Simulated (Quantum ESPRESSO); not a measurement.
# AlIn7As8 (In on 88 % of the Al sites, one arrangement): unfolded bands, part 4 of 5

How much of the parent's band structure survives the second element in AlIn7As8 (In on 88 % of the Al sites, one arrangement)? Spin–orbit coupling is left out of the bands unless a step names it.

Quantum ESPRESSO 7.5; DFT, LDA, plane waves, ultrasoft GBRV pseudopotentials, scalar-relativistic.

So far. Step 3 (Self-consistent run): The run ends at a pressure of -1.31 GPa, with forces up to 0.024 eV/Å.

The structure was built from a prototype and need not be the compound's stable phase.

### 4. Projected DOS and spectra (continued)

Simulated valence spectra by photon energy, shown to 13 eV, since a deeper line would dwarf them at some energies; the 100 % can be that line's tail at the edge; this run's widths, added to any smearing of the DOS itself: Gaussian 0.3 eV, Lorentzian 0.05 eV plus 0.08 an eV of depth. Table of intensity by binding energy, zero at the Fermi level; values in % of the maximum within 13 eV:

```
binding energy (eV)  21.2 eV  40.8 eV  60 eV  1486.7 eV  8047.8 eV
               -1.0     1.17    0.941  0.875       1.25       1.21
               -0.5     1.91     1.07  0.960       1.54       1.56
                0.0     13.0     2.14   1.44       4.84       5.57
                0.5     38.7     4.48   2.40       12.2       14.4
                1.0     83.7     8.47   3.91       25.4       31.6
                1.5     87.2     8.83   4.01       27.0       35.7
                2.0     98.8     10.1   4.56       31.6       45.2
                2.5     72.3     7.83   3.74       23.5       33.1
                3.0     60.3     7.14   3.69       21.1       32.3
                3.5     27.7     4.52   2.91       12.0       20.2
                4.0     14.4     3.59   2.73       8.80       17.1
                4.5     18.9     4.41   3.27       11.9       25.4
                5.0     28.0     5.64   3.96       16.8       37.9
                5.5     45.3     7.65   4.96       25.7       61.9
                6.0     22.4     5.35   4.03       14.5       32.6
                6.5     5.91     3.96   3.61       6.61       10.8
                7.0     2.73     4.12   3.95       5.64       7.35
                7.5     1.70     4.65   4.53       5.96       7.15
                8.0     1.28     5.44   5.34       6.93       8.43
                8.5     1.14     6.60   6.48       8.70       11.6
                9.0     1.32     8.46   8.29       12.2       19.1
                9.5     2.26     12.2   11.9       21.1       41.4
               10.0     4.43     19.0   18.2       38.6       87.8
               10.5     4.74     22.1   21.3       43.3       95.9
               11.0     3.11     23.3   22.7       37.9       70.6
               11.5        -     27.6   27.3       36.2       49.0
               12.0        -     37.6   37.5       41.7       36.2
               12.5        -     58.7   58.7       60.2       36.9
```

Maxima picked by a test of local sharpness, so broad peaks and shoulders can be missing; peaks within 0.45 eV of a curve's cut are left out. Valence peaks, by row:

| photon energy (eV) | binding energy (eV) | height (% of the maximum within 13 eV) | main shell | its share (%) |
| --- | --- | --- | --- | --- |
| 21.2 | 10.31 | 4.993 | In 5p | 58.36 |
| 21.2 | 5.56 | 46.08 | As 4p | 95.46 |
| 21.2 | 2.66 | 76.01 | As 4p | 87.87 |
| 21.2 | 1.96 | 100 | As 4p | 88.88 |
| 21.2 | 1.06 | 87.01 | As 4p | 90.91 |
| 40.8 | 14.21 | 497.5 | In 4d | 99.91 |
| 40.8 | 5.56 | 7.735 | In 4d | 38.89 |
| 40.8 | 2.71 | 8.276 | As 4p | 51.83 |
| 40.8 | 1.96 | 10.21 | As 4p | 56.21 |
| 60 | 14.21 | 497.7 | In 4d | 99.94 |
| 60 | 5.56 | 5.005 | In 4d | 60.15 |
| 60 | 1.96 | 4.609 | In 4d | 56.4 |
| 1487 | 14.21 | 491.2 | In 4d | 99.42 |
| 1487 | 10.36 | 43.94 | As 4s | 52.54 |
| 1487 | 5.56 | 26.13 | As 4p | 42.49 |
| 1487 | 2.71 | 25.08 | As 4p | 66.8 |
| 1487 | 1.96 | 32.11 | As 4p | 69.83 |
| 1487 | 1.06 | 26.4 | As 4p | 75.59 |
| 8048 | 14.21 | 236.7 | In 4d | 96.27 |
| 8048 | 10.31 | 100 | As 4s | 82.29 |
| 8048 | 5.56 | 63.17 | In 5s | 65.46 |
| 8048 | 2.71 | 36.77 | As 4p | 49.51 |
| 8048 | 1.91 | 46.17 | As 4p | 52.75 |
| 8048 | 1.06 | 32.89 | As 4p | 65.93 |

Shapes are the site's partial DOS without matrix elements, which overweights lines from ligand s bands. Table of intensity by emission energy less the core level's binding energy, zero at the Fermi level; read off at these points; values in % of the unpolarised maximum:

```
emission energy less the core level's binding energy (eV)  Al K-beta  Al L2,3  As K-beta valence  As L3-N1
                                                   -14.50       2.59     1.62               2.82      11.1
                                                   -14.00       3.46     2.17               3.66      14.7
                                                   -13.50       3.87     2.56               3.80      16.1
                                                   -13.00       4.90     3.78               3.91      19.6
                                                   -12.50       7.33     7.05               4.14      27.4
                                                   -12.00       12.4     14.4               4.53      41.1
                                                   -11.50       21.6     24.8               5.06      61.3
                                                   -11.00       34.3     32.1               5.66      84.2
                                                   -10.83       38.3     32.9               5.85      91.0
                                                   -10.50       43.1     31.2               6.23      99.2
                                                   -10.43       43.4     30.3               6.31      99.9
                                                   -10.33       43.2     28.6               6.42      99.8
                                                   -10.00       38.0     21.3               6.80      92.5
                                                    -9.50       23.8     10.7               7.51      67.0
                                                    -9.00       12.9     5.51               8.55      41.8
                                                    -8.50       7.78     3.80               10.1      25.9
                                                    -8.00       5.62     3.47               12.6      17.3
                                                    -7.50       4.88     4.08               16.2      12.6
                                                    -7.00       5.27     6.44               21.7      10.1
                                                    -6.50       7.60     16.3               29.4      9.25
                                                    -6.00       13.2     52.4               38.2      9.91
                                                    -5.50       18.3     96.9               45.5      11.3
                                                    -5.33       18.7     99.6               47.2      11.6
                                                    -5.00       17.9     84.2               49.6      11.8
                                                    -4.50       17.2     52.8               52.9      11.2
                                                    -4.00       24.3     36.2               58.9      9.97
                                                    -3.50       48.0     31.0               69.4      8.97
                                                    -3.00       80.1     25.1               82.5      8.11
                                                    -2.50       99.1     16.5               94.0      7.11
                                                    -2.43       99.9     15.9               95.2      6.99
                                                    -2.00       90.2     14.7               99.7      6.22
                                                    -1.93       86.8     14.3              100.0      6.07
                                                    -1.50       60.9     9.22               97.1      4.92
                                                    -1.00       34.4     4.59               85.8      3.50
                                                    -0.50       16.6     2.65               68.5      2.54
                                                     0.00       7.73     1.74               50.2      1.93
                                                     0.50       4.22    0.785               35.1      1.52
                                                     1.00       2.80    0.541               24.7      1.25
```

Window up to 4.4 eV. Shell moments, by row:

```
element  shell  occupied states an atom  centre of occupied part (eV)  rms width of occupied part (eV)  centre up to the window's top (eV)  rms width up to the window's top (eV)
     In     5p                     1.67                         -3.79                            3.375                             -0.6676                                  4.303
     In     4d                    9.981                        -14.13                           0.8999                              -14.12                                  1.049
     As     4p                    3.683                        -2.901                            2.218                              -1.729                                  3.108
     As     4s                    1.577                        -10.08                            2.292                              -8.287                                   4.88
     In     5s                    1.057                        -6.041                            2.582                              -2.579                                  4.714
     Al     3s                   0.9448                        -6.363                            2.972                              -2.653                                  5.115
     Al     3p                    1.768                        -5.092                            3.779                              -1.394                                   4.87
```

Shapes are the site's partial DOS without matrix elements, which overweights lines from ligand s bands. Emission peaks, by row:

| line | energy (eV) | height (%) |
| --- | --- | --- |
| Al K-beta | -10.41 | 43.42 |
| Al K-beta | -5.31 | 18.71 |
| Al K-beta | -2.41 | 100 |
| Al L2,3 | -10.81 | 32.96 |
| Al L2,3 | -5.36 | 100 |
| As K-beta valence | -1.91 | 100 |
| As L3-N1 | -10.36 | 100 |

The spectra weight each projected shell by its atomic cross section (Dirac–Hartree–Slater) and angular factor, for unpolarised light with the analyser at 90° from the beam. Broadening, on top of any smearing of the DOS itself: a Gaussian of 0.3 eV and a Lorentzian of 0.05 eV plus 0.08 times the binding energy (full widths), Fermi edge at 300 K. Curves are cut 10 eV under the photon energy, above any shell that the free atom's threshold puts out of reach, or at the lower edge of the window: 11.2 eV at 21.2 eV, 14.8 eV at 40.8 eV, 14.8 eV at 60 eV, 14.8 eV at 1486.7 eV and 14.8 eV at 8047.8 eV. Dipole terms alone, which is rough above 3 keV; no background, satellites or final-state effects.

Share of each shell in the spectrum's area (%), by photon energy:

| shell | 21.2 eV | 40.8 eV | 60 eV | 1486.7 eV | 8047.8 eV |
| --- | --- | --- | --- | --- | --- |
| In 5p | 10.1 | 0.5 | 0.1 | 1.6 | 4.3 |
| In 4d | 0.0 | 95.5 | 98.1 | 81.2 | 45.5 |
| As 4p | 89.1 | 2.5 | 0.5 | 8.4 | 11.0 |
| As 4s | 0.1 | 1.0 | 0.8 | 6.4 | 27.3 |
| In 5s | 0.1 | 0.3 | 0.3 | 2.1 | 11.6 |

The DOS rests on a finite mesh, so a small value at the Fermi level is uncertain. At the Fermi level the DOS is 0.71 states/eV a cell, a small value.

Wall times in the study that this comes from, which may hold more runs than are used here (LDA, AlIn7As8, 16 atoms, k-mesh 4×4×4, cutoff 544.2 eV), all on 8 MPI ranks of AMD EPYC 7B13 (Zen 3), shared host:

| program | run | wall time |
| --- | --- | --- |
| Quantum ESPRESSO's pw.x | SCF | 37 s |
| Quantum ESPRESSO's projwfc.x | projections | 2.2 s |

Each time is that of one step. Some steps read the files of earlier runs, which need not all be listed here.

(Part 4 of 5 ends here.)

[Logs are printed without paths, hosts, clocks, repeated set-up lines and the standing remarks that a program may print on its own settings, such as how far it seeks lower states.]

[Hosts, paths, dates, database ids (printed as entryN), source tags and the programs' standing remarks are cut or masked in the printed files.]

[Maps of the electrostatic potential energy from the unnamed code leave out the sawtooth potential of an applied field or a dipole correction, so their vacuum need not be flat; work functions include it.]
